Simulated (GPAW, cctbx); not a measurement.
# Reading charge transfer from structure factors

SnO, P4/nmm (no. 129, origin choice 1), a = 3.8575 Å, b = 3.8575 Å, c = 5.0044 Å, α = 90.00°, β = 90.00°, γ = 90.00°.

| atom | mult. | x | y | z |
| --- | --- | --- | --- | --- |
| Sn1 | 2 | 0 | 1/2 | 0.2315 |
| O1 | 2 | 0 | 0 | 0 |

The start was typed in with rough parameters and relaxed.

Absolute values of the static structure factors of the conventional cell from DFT (PBE, GPAW) against free spherical atoms, in electrons:

| hkl | d (Å) | free atoms | crystal |
| --- | --- | --- | --- |
| 001 | 5.004 | 25.18 | 25.45 |
| 101 | 3.055 | 84.40 | 84.42 |
| 110 | 2.728 | 70.86 | 70.24 |
| 002 | 2.502 | 67.28 | 66.56 |
| 111 | 2.395 | 1.66 | 2.44 |
| 102 | 2.099 | 17.54 | 17.38 |
| 200 | 1.929 | 83.16 | 83.57 |
| 112 | 1.844 | 79.57 | 79.89 |
| 201 | 1.800 | 17.08 | 17.23 |
| 003 | 1.668 | 15.58 | 15.45 |

**Question.** Which way does charge move, and which reflections show it best?

Project each element's phase sum on the total phase. |F| rises if density moves to atoms that scatter in phase and falls if it moves to atoms that scatter against it; the rule is for low angles, since changes of shape take over beyond. Where all elements are in phase the terms compete, and the compactness of the donor's and the acceptor's density matters too.

| hkl | Sn in phase | O in phase | change (e) | (%) |
| --- | --- | --- | --- | --- |
| 001 | +0.2 | +2.0 | +0.27 | +1.1 |
| 101 | +2.0 | 0.0 | +0.03 | 0.0 |
| 110 | +2.0 | -2.0 | -0.62 | -0.9 |
| 002 | +1.9 | -2.0 | -0.72 | -1.1 |
| 111 | -0.2 | +2.0 | +0.78 | +46.8 |
| 102 | +0.5 | 0.0 | -0.16 | -0.9 |
| 200 | +2.0 | +2.0 | +0.41 | +0.5 |
| 112 | +1.9 | +2.0 | +0.32 | +0.4 |

Low-angle reflections that set elements apart and change by more than 0.05 e: 001, 110, 002, 111 and 102 (101 hardly moves and tells little). The signs fit a gain of density on O and a loss on Sn. The best witness is 111, +46.8 %, where O enters with +2.0. The real-space density agrees: Voronoi charges Sn +0.29, O -0.29 e. The shortest bond, Sn–O, has Δρ = +0.01 e/Å³ at its midpoint, low for a shared bond; with the charge transfer this is a polar contact.

Wall times of the underlying runs (SnO), on shared hosts:

| program | run | level | atoms | k-mesh | cutoff | hardware | wall time |
| --- | --- | --- | --- | --- | --- | --- | --- |
| GPAW | relaxation | PBE | 4 | 5×5×4 | 900 eV | 4 MPI ranks of Arm Neoverse V2 | 40 s |
| GPAW | SCF and density | PBE | 4 | 5×5×4 | 550 eV | 4 MPI ranks of Arm Neoverse V2 | 7.7 s |
| cctbx | structure factors | – | – | – | – | 1 thread of Arm Neoverse V2 | 0.25 s |

Each time is that of one step. Some steps read the files of earlier runs, which need not all be listed here.
